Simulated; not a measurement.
# KCl (model cell, started as NiAs type): phonon inputs changed, part 2 of 2

Aim: a phonon run on KCl (model cell, started as NiAs type) at the usual settings, then tests of other inputs against it.

DFT LDA, scalar-relativistic, plane waves, PAW; PAW set soft_1.

So far. Step 2 (Zone-centre response): Before it was imposed, the acoustic sum rule was missed by 4.1e-5 eV/Å² and the charge sum rule by 1.5e-5 e. Small misses are needed for a sound result but don't prove that mesh and cutoff are converged. The lowest optical mode is real, 102 cm⁻¹.

The structure was built from a prototype and need not be the compound's stable phase.

## (3) Phonons on a q mesh

Stability and thermal properties need the whole zone. Linear response on a 3×3×2 q mesh gives force constants as far as a supercell of that size would, and the tensors from the zone-centre run are typed in so that the long-range dipole term is interpolated apart.

The input, input.yaml:

```yaml
crystal:
  lattice:
    - [4.1886849741, 0.0, 0.0]
    - [-2.094342487, 3.6275075961, 0.0]
    - [0.0, 0.0, 7.3909153336]
  atoms:
    - { symbol: K, position: [0.0, 0.0, 0.0] }
    - { symbol: K, position: [0.0, 0.0, 0.5] }
    - { symbol: Cl, position: [0.3333333333, 0.6666666667, 0.25] }
    - { symbol: Cl, position: [0.6666666667, 0.3333333333, 0.75] }
kpoints:
  mp_grid: { grid: [6, 6, 4] }
hamiltonian:
  xc: lda
  pseudopotentials: { kind: paw, paw: { folder: soft_1 }, xc_functional: pbe }
scf:
  occupations: { method: fixed }
output:
  eigenvalues: true
phonons:
  method: dfpt
  qmesh: [3, 3, 2]
  temperatures: { t_max: 1000, t_step: 50 }
  qpath:
    path:
      - [[0.0, 0.0, 0.0], [0.5, 0.0, 0.0], [0.33333333, 0.33333333, 0.0], [0.0, 0.0, 0.0], [0.0, 0.0, 0.5], [0.5, 0.0, 0.5], [0.33333333, 0.33333333, 0.5], [0.0, 0.0, 0.5]]
      - [[0.5, 0.0, 0.5], [0.5, 0.0, 0.0]]
      - [[0.33333333, 0.33333333, 0.5], [0.33333333, 0.33333333, 0.0]]
    npoints: 10
  non_analytic_term:
    high_frequency_dielectric_tensor: [[2.4969, 0.0, 0.0], [0.0, 2.4969, 0.0], [0.0, 0.0, 2.5354]]
    born_effective_charges:
      - { species: K, tensor: [[1.0931, 0.0, 0.0], [0.0, 1.0931, 0.0], [0.0, 0.0, 1.1539]] }
      - { species: K, tensor: [[1.0931, 0.0, 0.0], [0.0, 1.0931, 0.0], [0.0, 0.0, 1.1539]] }
      - { species: Cl, tensor: [[-1.0931, 0.0, 0.0], [0.0, -1.0931, 0.0], [0.0, 0.0, -1.1539]] }
      - { species: Cl, tensor: [[-1.0931, 0.0, 0.0], [0.0, -1.0931, 0.0], [0.0, 0.0, -1.1539]] }
    source: "zone-centre run at this cell"
```

Run with:

```console
> dft run input.yaml --threads 4 --pin off --max-ram 10240MiB --backend cpu --events-out ev --progress --plain --runs-dir out
```

Numbers of over 12 decimals in the logs are rounded to 6 here.

What it wrote:

```text
Warning: phonons: the dynamical matrix that this run interpolates holds no multipole term above the dipole-dipole one, and a site of this crystal is no centre of inversion, so its interpolated transverse optical and acoustic branches and sound speeds can stay off near Gamma, and the density of states and the thermodynamics with them. What a run solves at a wave vector of phonons.qpoints, Gamma apart, where the deck admits one, is free of this, and under fd what a larger phonons.supercell samples
[...]
Crystal: 4 atoms, lattice volume = 112.301 Å³
Basis set: ecut = 420 eV, 2167 PW (Γ), exchange–correlation on 60×60×100 points (8 copies of the dense FFT grid, shifted against one another)
Bands: 20, of which v1, the nominal top of the filled ones, is band 16 counted from 1 (15 counted from 0)
Symmetry: 24 space group operations
k-points: 21 of 144
[...]
SCF iter   1: F=—  HF=-5090.274678 eV  |F-HF|=—  |Δ(HF+E_count)|=         —  Δρ=4.90e-2  dr2=4.35e0  ethr=3.10e-3  ⟨swp⟩=4.5  Hψ=1908  notcnv=0  defer=31
[...]
SCF iter   9: F=-5088.472330 eV  HF=-5088.472330 eV  |F-HF|=6.37e-12  |Δ(HF+E_count)|=  3.15e-10  Δρ=8.23e-8  dr2=9.30e-12  ethr=1.00e-12  ⟨swp⟩=10.2  Hψ=3239  notcnv=0
SCF 1 converged in 9 iterations: F = -5088.472330 eV  dr2 = 9.30e-12
[...]
NSCF: frozen V_eff on 21 k-points
[...]
DFPT response loops at q = (0, 0, 0) (fractional): preconditioner auto → Resta (q_TF=auto, 2.213 Å⁻¹)  ε∞=3.5 (no band partly filled); β = 1.00, the filter's whole step (`scf.mixing.beta` (0.50) is not read by the response loops at its default; to damp them type it under 1.00, their step now; it binds the ground state too); Broyden in place of MSR1
[...]
SCF converged after 9 iterations
Free energy (F): -5088.472330 eV
[...]
Internal energy: -5088.472330 eV  (E = F + TS)
E sigma→0 (E₀):  -5088.472330 eV
Fermi energy:    1.408099 eV
[...]
--- Band table (eV; the first three rows and the last of 21) ---
  k-point 0: bands = [... 12 lower, 1.0425, 1.2366, 1.4081, 1.4081, 6.4383, 8.3713, 8.8554, 9.8116]
  k-point 1: bands = [... 12 lower, 1.0928, 1.0928, 1.3510, 1.3510, 6.8417, 8.5940, 8.5981, 9.7816]
  k-point 2: bands = [... 12 lower, 1.2185, 1.2185, 1.2185, 1.2185, 7.7690, 7.7690, 9.1409, 9.1409]
  k-point 20: bands = [... 12 lower, 0.7140, 0.7140, 0.8405, 0.8405, 9.2626, 9.2626, 9.6407, 9.6407]
--- Phonons (Γ-DFPT): 4 representative perturbations + reference (Σ response iterations 12) ---
  ASR residual: 3.765e-5 → 0.000e0 eV/Å²; symmetrization residual: 1.535e-6 eV/Å²
  ASR residual per site (eV/Å²): 1.41e-5 1.41e-5 3.76e-5 3.76e-5
[...]
--- Phonons (arbitrary-q DFPT): 6 irreducible q on the 3×3×2 mesh ---
  q = [0.0000, 0.0000, 0.0000] (star 1, of the zone-centre solve; hermiticity 9.35e-7, symmetrization 6.47e-11): -0.00 0.00 0.00 101.57 101.57 119.45 119.45 155.42 155.42 163.37 167.07 179.94
  q = [0.0000, 0.0000, -0.5000] (star 1, 4 solved perturbations in 131 linear systems a pass and spin channel, the states on 47 of 144 k-point pairs; hermiticity 2.53e-7, symmetrization 1.60e-9): 59.83 59.83 59.83 59.83 96.70 96.70 144.23 144.23 144.23 144.23 215.79 215.79
[...]
sum rule: each row above includes the acoustic sum rule's correction from the zone centre's row sums; it moved no ω² by more than (0.54 cm⁻¹)²
  mesh force constants: q→R imaginary residual 0.00e0; ASR residual 3.765e-5 → 0.000e0 eV/Å²; symmetrization residual 1.646e-15 eV/Å²
  interpolated dispersion: 94 rows × 12 modes
  density of states and harmonic sums: on the 18×18×10 q-mesh, interpolated from the force constants of a 3×3×2 supercell (with the dipole–dipole term of supplied tensors)
  largest difference from the sums on the solved wave vectors: F 4.47e-2 eV, S 5.90e-5 and C_V 1.43e-5 eV/K
  zero-point energy: 0.093577 eV/cell   skipped modes (ω ≤ 0): 3   left out of the sums: 7.72e-5 of the cell's modes: C_V's classical limit lies that fraction below 3 k_B per atom; for a crystal, a wire or a layer, F and S can be off by more, and a phonons.interpolated_qmesh denser along its periods is the remedy for the sampling
```

Elapsed: 99 s, on 4 threads of Arm Neoverse V1, shared host; peak memory 0.75 GiB; 6.4 min of CPU time.

Numbers from this step:

```yaml
sum_rule_residual_before_enforcement: 3.76e-5 eV/Å²
lowest_frequency_on_the_path: 0 cm⁻¹
highest_frequency_on_the_path_or_at_a_solved_wavevector: 229.5 cm⁻¹
mean_frequency: 125.8 cm⁻¹
debye_temperature_second_moment: 246 K
logarithmic_mean_frequency: 117.7 cm⁻¹
lowest_mode_on_the_q_mesh_acoustic_modes_at_gamma_apart: 42.4 cm⁻¹
zero_point_energy_per_atom: 23.39 meV
heat_capacity_at_300_k: 24.13 J/(mol atoms K)
vibrational_entropy_at_300_k: 39.63 J/(mol atoms K)
```

Frequencies (cm⁻¹) solved at each irreducible wavevector; negative means imaginary. Frequencies by wavevector, by row:

```
q in reciprocal lattice units  star  mode 1  mode 2  mode 3  mode 4  mode 10  mode 11  mode 12
                        0 0 0     1       0       0       0   101.6    163.4    167.1    179.9
                     0 0 -0.5     1    59.8    59.8    59.8    59.8    144.2    215.8    215.8
                   0 0.3333 0     6    42.4    71.1   106.2   106.5      164    174.2    190.4
                0 0.3333 -0.5     6    70.5    70.5    74.9    74.9    155.6    171.8    171.8
              0.3333 0.3333 0     2    84.8    91.8    91.8   111.5    158.1    158.1    175.8
           0.3333 0.3333 -0.5     2    85.9    85.9   102.7   102.7    160.1    165.7    165.7
```

Symmetry leaves 6 wavevectors to solve. The lowest mode among them, the acoustic zeros apart, lies at q = (0, 0.333, 0) and is real, 42.4 cm⁻¹.

## (4) Test: Anderson mixing at beta 1.5

The change under test: Anderson mixing at beta 1.5. Strong mixing can keep the SCF from settling. Against the base run the input also has no typed dielectric and Born tensors, no q mesh and a cap on SCF iterations.

This step: DFT LDA, scalar-relativistic, plane waves, PAW.

input.yaml, the sections that differ from step 3:

```yaml
scf:
  occupations: { method: fixed }
  max_iter: 100
  mixing: { algorithm: anderson, beta: 1.5, ndim: 1, preconditioner: none }
phonons:
  method: dfpt
# crystal, kpoints, hamiltonian, output: as in step 3
```

What it wrote:

```text
Error: invalid value for `scf.mixing.beta`: must be finite and in (0, 1]; got 1.5
```

Wall time 0.03 s (4 threads); peak memory 0.032 GiB.

The program refused the input before any cycle.

The program's message: “Error: invalid value for `scf.mixing.beta`: must be finite and in (0, 1]; got 1.5”

The fault put into the input: mixing far too strong.

## (5) Test: coarser exchange-correlation grid

The change under test: coarser exchange-correlation grid. A coarse grid for exchange and correlation breaks translation symmetry slightly, which shows in the acoustic modes. Against the base run the input also has a 2×2×2 q mesh and its own field response in place of the typed tensors.

This step: DFT LDA, scalar-relativistic, plane waves, PAW; PAW set soft_1.

input.yaml, the sections that differ from step 4:

```yaml
scf:
  occupations: { method: fixed }
phonons:
  method: dfpt
  dielectric: true
  rigid_motions: translations
  qmesh: [2, 2, 2]
  temperatures: { t_max: 1000, t_step: 50 }
  qpath:
    path:
      - [[0.0, 0.0, 0.0], [0.5, 0.0, 0.0], [0.33333333, 0.33333333, 0.0], [0.0, 0.0, 0.0], [0.0, 0.0, 0.5], [0.5, 0.0, 0.5], [0.33333333, 0.33333333, 0.5], [0.0, 0.0, 0.5]]
      - [[0.5, 0.0, 0.5], [0.5, 0.0, 0.0]]
      - [[0.33333333, 0.33333333, 0.5], [0.33333333, 0.33333333, 0.0]]
    npoints: 10
basis:
  xc_grid: 1
# crystal, kpoints, hamiltonian, output: as in step 4
```

What it wrote:

```text
[...]
Crystal: 4 atoms, lattice volume = 112.301 Å³
Basis set: ecut = 420 eV, 2167 PW (Γ)
Bands: 20, of which v1, the nominal top of the filled ones, is band 16 counted from 1 (15 counted from 0)
Symmetry: 24 space group operations
k-points: 76 of 144 (irreducible under 1 space group operation, time reversal used)
[...]
SCF iter   1: F=—  HF=-5090.275134 eV  |F-HF|=—  |Δ(HF+E_count)|=         —  Δρ=4.90e-2  dr2=4.36e0  ethr=3.10e-3  ⟨swp⟩=4.6  Hψ=6969  notcnv=0  defer=91
[...]
SCF iter   9: F=-5088.472329 eV  HF=-5088.472329 eV  |F-HF|=7.28e-12  |Δ(HF+E_count)|=  3.11e-10  Δρ=8.11e-8  dr2=9.17e-12  ethr=1.00e-12  ⟨swp⟩=12.1  Hψ=11065  notcnv=0
SCF 1 converged in 9 iterations: F = -5088.472329 eV  dr2 = 9.17e-12
[...]
SCF converged after 9 iterations
Free energy (F): -5088.472329 eV
[...]
Internal energy: -5088.472329 eV  (E = F + TS)
E sigma→0 (E₀):  -5088.472329 eV
Fermi energy:    1.408099 eV
[...]
--- Band table (eV; the first three rows and the last of 76) ---
  k-point 0: bands = [... 12 lower, 1.0425, 1.2366, 1.4081, 1.4081, 6.4383, 8.3713, 8.8554, 9.8116]
  k-point 1: bands = [... 12 lower, 1.0928, 1.0928, 1.3510, 1.3510, 6.8417, 8.5940, 8.5981, 9.7816]
  k-point 2: bands = [... 12 lower, 1.2185, 1.2185, 1.2185, 1.2185, 7.7690, 7.7690, 9.1409, 9.1409]
  k-point 75: bands = [... 12 lower, 0.8906, 0.8906, 1.0543, 1.0543, 8.4620, 8.4620, 9.2365, 9.2365]
[...]
ASR residual: 4.101e-5 → 0.000e0 eV/Å²; symmetrization residual: 2.357e-6 eV/Å²
  ASR residual per site (eV/Å²): 3.49e-5 3.49e-5 4.10e-5 4.10e-5
[...]
ε∞ (high-frequency dielectric tensor):
        2.496936    -0.000000    -0.000000
       -0.000000     2.496936    -0.000000
        0.000000     0.000000     2.535444
  ε⁰ (static dielectric tensor: ions relaxed, cell fixed):
        4.828502    -0.000000    -0.000000
       -0.000000     4.828502    -0.000000
       -0.000000    -0.000000     4.783707
  ε⁰ − ε∞ (ionic part):
        2.331565    -0.000000    -0.000000
       -0.000000     2.331565    -0.000000
       -0.000000    -0.000000     2.248263
[...]
Born effective charges Z* (e; rows j = field, columns β = displacement):
    site 0:
         1.09311   -0.00000    0.00000
        -0.00000    1.09311   -0.00000
         0.00000   -0.00000    1.15389
    site 1:
         1.09311   -0.00000   -0.00000
        -0.00000    1.09311    0.00000
        -0.00000    0.00000    1.15389
    site 2:
        -1.09311    0.00000   -0.00000
         0.00000   -1.09311   -0.00000
         0.00000   -0.00000   -1.15389
    site 3:
        -1.09311    0.00000   -0.00000
         0.00000   -1.09311   -0.00000
         0.00000   -0.00000   -1.15389
  Z* charge neutrality: 1.399e-5 e pre-enforcement
[...]
optical modes at Γ without the LO–TO term, one row a degenerate level:
      ω (cm⁻¹)  modes    IR ((D/Å)²/amu)
        101.57      2             0.0000
        119.45      2             0.0000
        155.42      2             5.9308
        163.37      1             0.0000
        167.07      1             3.3043
        179.94      1             0.0000
  optical modes at Γ + LO–TO along q̂ = [1.0000, 0.0000, 0.0000]:
      ω (cm⁻¹)  modes    IR ((D/Å)²/amu)
        101.57      2             0.0000
        119.45      2             0.0000
        155.42      1             2.9654
        163.37      1             0.0000
        167.07      1             3.3043
        179.94      1             0.0000
        216.13      1             2.9654
  optical modes at Γ + LO–TO along q̂ = [0.0000, 1.0000, 0.0000]:
      ω (cm⁻¹)  modes    IR ((D/Å)²/amu)
        101.57      2             0.0000
        119.45      2             0.0000
        155.42      1             2.9654
        163.37      1             0.0000
        167.07      1             3.3043
        179.94      1             0.0000
        216.13      1             2.9654
  optical modes at Γ + LO–TO along q̂ = [0.0000, 0.0000, 1.0000]:
      ω (cm⁻¹)  modes    IR ((D/Å)²/amu)
        101.57      2             0.0000
        119.45      2             0.0000
        155.42      2             5.9308
        163.37      1             0.0000
        179.94      1             0.0000
        229.49      1             3.3043
--- Phonons (arbitrary-q DFPT): 4 irreducible q on the 2×2×2 mesh ---
[...]
interpolated dispersion: 94 rows × 12 modes
[...]
```

The job ended after 81 s (4 threads; peak memory 0.9 GiB; 5.2 min of CPU time).

Numbers from this step:

| Item | Value |
| --- | --- |
| sum-rule residual before enforcement | 4.10e-5 eV/Å² |
| miss of the charge sum rule | 1.40e-5 e |
| logarithmic mean frequency | 117.8 cm⁻¹ |
| lowest mode on the q mesh (acoustic modes at Γ apart) | 48.53 cm⁻¹ |
| vibrational entropy at 300 K | 39.59 J/(mol atoms K) |

Frequencies (cm⁻¹) solved at each irreducible wavevector; negative means imaginary. Frequencies by wavevector, by row:

```csv
q in reciprocal lattice units,star,mode 1,mode 2,mode 3,mode 4,mode 10,mode 11,mode 12
0 0 0,1,0,0,0,101.6,163.4,167.1,179.9
0 0 -0.5,1,59.8,59.8,59.8,59.8,144.2,215.8,215.8
0 -0.5 0,3,48.5,75.7,98.5,108.6,159.7,167.6,178.9
0 -0.5 -0.5,3,73.6,73.6,98.3,98.3,163,165.6,165.6
```

Without the LO-TO term. Patterns of degenerate modes are one choice out of their space. The modes at Γ (shares of kinetic energy by element, %):

```
mode  frequency (cm⁻¹)  symmetry  K %  Cl %
   1               0.0  acoustic   52    48
   2               0.0  acoustic   52    48
   3               0.0  acoustic   52    48
   4             101.6       E2u  100     0
   5             101.6       E2u  100     0
   6             119.5       E2g    0   100
   7             119.5       E2g    0   100
   8             155.4       E1u   48    52
   9             155.4       E1u   48    52
  10             163.4       B1g    0   100
  11             167.1       A2u   48    52
  12             179.9       B2u  100     0
```

With coarser exchange-correlation grid the modes at Γ move by less than 0.1 cm⁻¹.

## (6) Test: listed wavevectors

The change under test: listed wavevectors. Wavevectors can be solved one by one, with no interpolation. Against the base run the input also has no typed dielectric and Born tensors.

input.yaml, the sections that differ from step 5:

```yaml
phonons:
  method: dfpt
  qpoints: [[0.5, 0, 0], [0.5, 0.5, 0], [0.25, 0, 0]]
# crystal, kpoints, hamiltonian, scf, output: as in step 5
# basis: removed
```

What it wrote:

```text
Warning: the 6x6x4 k mesh does not hold 1 of the 3 requested q, among them q = (0.25, 0, 0) of phonons.qpoints (the mesh's divisions times q: (1.5, 0, 0)), which it misses. Where each spin channel of the converged state fills one whole number of bands, its own, at every k and k + q (a gapped crystal under scf.occupations.method: fixed, without spin polarisation, is such a state), the run solves such a q all the same, [...]
[...]
Crystal: 4 atoms, lattice volume = 112.301 Å³
Basis set: ecut = 420 eV (smoothed over ±3.0 %; plane waves to 437.0 eV, density to 1747.9 eV), 2335 PW (Γ), exchange–correlation on 60×60×108 points (8 copies of the dense FFT grid, shifted against one another)
Bands: 20, of which v1, the nominal top of the filled ones, is band 16 counted from 1 (15 counted from 0)
Symmetry: 24 space group operations
k-points: 21 of 144
[...]
SCF iter   1: F=—  HF=-5090.275740 eV  |F-HF|=—  |Δ(HF+E_count)|=         —  Δρ=4.89e-2  dr2=4.35e0  ethr=3.10e-3  ⟨swp⟩=4.5  Hψ=1891  notcnv=0  defer=31
[...]
SCF iter  10: F=-5088.472327 eV  HF=-5088.472327 eV  |F-HF|=9.09e-13  |Δ(HF+E_count)|=  1.09e-11  Δρ=1.59e-8  dr2=3.06e-13  ethr=1.00e-12  ⟨swp⟩=10.9  Hψ=2752  notcnv=0
SCF 1 converged in 10 iterations: F = -5088.472327 eV  dr2 = 3.06e-13
[...]
phonons.qpoints, q = [0.25, 0, 0]: solved on the whole k mesh, with every displacement of the atoms that it solves, because it does not carry the k mesh onto itself
[...]
SCF converged after 10 iterations
Free energy (F): -5088.472327 eV
[...]
Internal energy: -5088.472327 eV  (E = F + TS)
E sigma→0 (E₀):  -5088.472327 eV
Fermi energy:    1.408094 eV
[...]
--- Band table (eV; the first three rows and the last of 21) ---
  k-point 0: bands = [... 12 lower, 1.0425, 1.2366, 1.4081, 1.4081, 6.4383, 8.3713, 8.8554, 9.8115]
  k-point 1: bands = [... 12 lower, 1.0928, 1.0928, 1.3510, 1.3510, 6.8417, 8.5940, 8.5981, 9.7816]
  k-point 2: bands = [... 12 lower, 1.2185, 1.2185, 1.2185, 1.2185, 7.7690, 7.7690, 9.1409, 9.1409]
  k-point 20: bands = [... 12 lower, 0.7140, 0.7140, 0.8405, 0.8405, 9.2626, 9.2626, 9.6407, 9.6407]
--- Phonons (DFPT): 2 translations of the crystal for the acoustic sum rule + reference (Σ response iterations 4, closed at dr2 ≤ 2.3e-15 eV/Å²) ---
  ASR residual per site (eV/Å²): 1.00e-5 1.00e-5 1.36e-5 1.36e-5
  list q = 0 in phonons.qpoints for the zone centre's modes and force constants
--- Phonons (arbitrary-q DFPT): 3 explicit q-points ---
  q = [0.5, 0, 0] (4 solved perturbations in 222 linear systems a pass and spin channel, the states on 76 of 144 k-point pairs; hermiticity 7.17e-7, symmetrization 1.97e-10): 48.53 75.68 98.49 108.59 116.85 122.35 132.84 154.49 159.07 159.72 167.62 178.91
[...]
q = [0.25, 0, 0] (6 solved perturbations on 144 of 144 k-point pairs, because it does not carry the k mesh onto itself; hermiticity 1.92e-6, symmetrization 6.86e-7): 34.92 58.42 85.72 105.14 105.67 118.49 120.77 155.88 157.35 162.08 172.76 201.44
[...]
```

The job ended after 1.7 min (4 threads; peak memory 1 GiB; 6.6 min of CPU time).

This step gave:

- sum-rule residual before enforcement: 1.36e-5 eV/Å²

Frequencies (cm⁻¹) solved at each listed wavevector; negative means imaginary. Points related by symmetry give equal rows. Frequencies by wavevector, by row:

| q in reciprocal lattice units | mode 1 | mode 2 | mode 3 | mode 4 | mode 10 | mode 11 | mode 12 |
| --- | --- | --- | --- | --- | --- | --- | --- |
| 0.5 0 0 | 48.5 | 75.7 | 98.5 | 108.6 | 159.7 | 167.6 | 178.9 |
| 0.5 0.5 0 | 48.5 | 75.7 | 98.5 | 108.6 | 159.7 | 167.6 | 178.9 |
| 0.25 0 0 | 34.9 | 58.4 | 85.7 | 105.1 | 162.1 | 172.8 | 201.4 |

Solved one by one, the lowest modes are 48.5 cm⁻¹ at q = (0.5, 0, 0), 48.5 cm⁻¹ at q = (0.5, 0.5, 0) and 34.9 cm⁻¹ at q = (0.25, 0, 0).

## (7) Summary of results

| Property | Result |
| --- | --- |
| highest optical mode at the zone centre (no LO-TO term), base | 180 cm⁻¹ |
| lowest optical zone-centre mode, base | 102 cm⁻¹ |
| highest optical mode at the zone centre (no LO-TO term), coarser exchange-correlation grid | 180 cm⁻¹ |
| lowest optical zone-centre mode, coarser exchange-correlation grid | 102 cm⁻¹ |

**Reading.** With Anderson mixing at beta 1.5 the run was refused at the start: mixing far too strong. With coarser exchange-correlation grid the modes at Γ move by less than 0.1 cm⁻¹. Solved one by one, the lowest modes are 48.5 cm⁻¹ at q = (0.5, 0, 0), 48.5 cm⁻¹ at q = (0.5, 0.5, 0) and 34.9 cm⁻¹ at q = (0.25, 0, 0). The program warns that the interpolation holds no quadrupole term, so branches close to Γ can be off in this crystal. The PAW files were made for PBE and serve the other functionals too. The starting cell was built on a prototype and not taken from a measurement, so the phase need not exist. These are harmonic frequencies at zero temperature: anharmonic shifts, linewidths and thermal expansion are left out.

[Logs are printed without paths, hosts, clocks, repeated set-up lines and the standing remarks that a program may print on its own settings, such as how far it seeks lower states.]

[Hosts, paths, dates, database ids (printed as entryN), source tags and the programs' standing remarks are cut or masked in the printed files.]
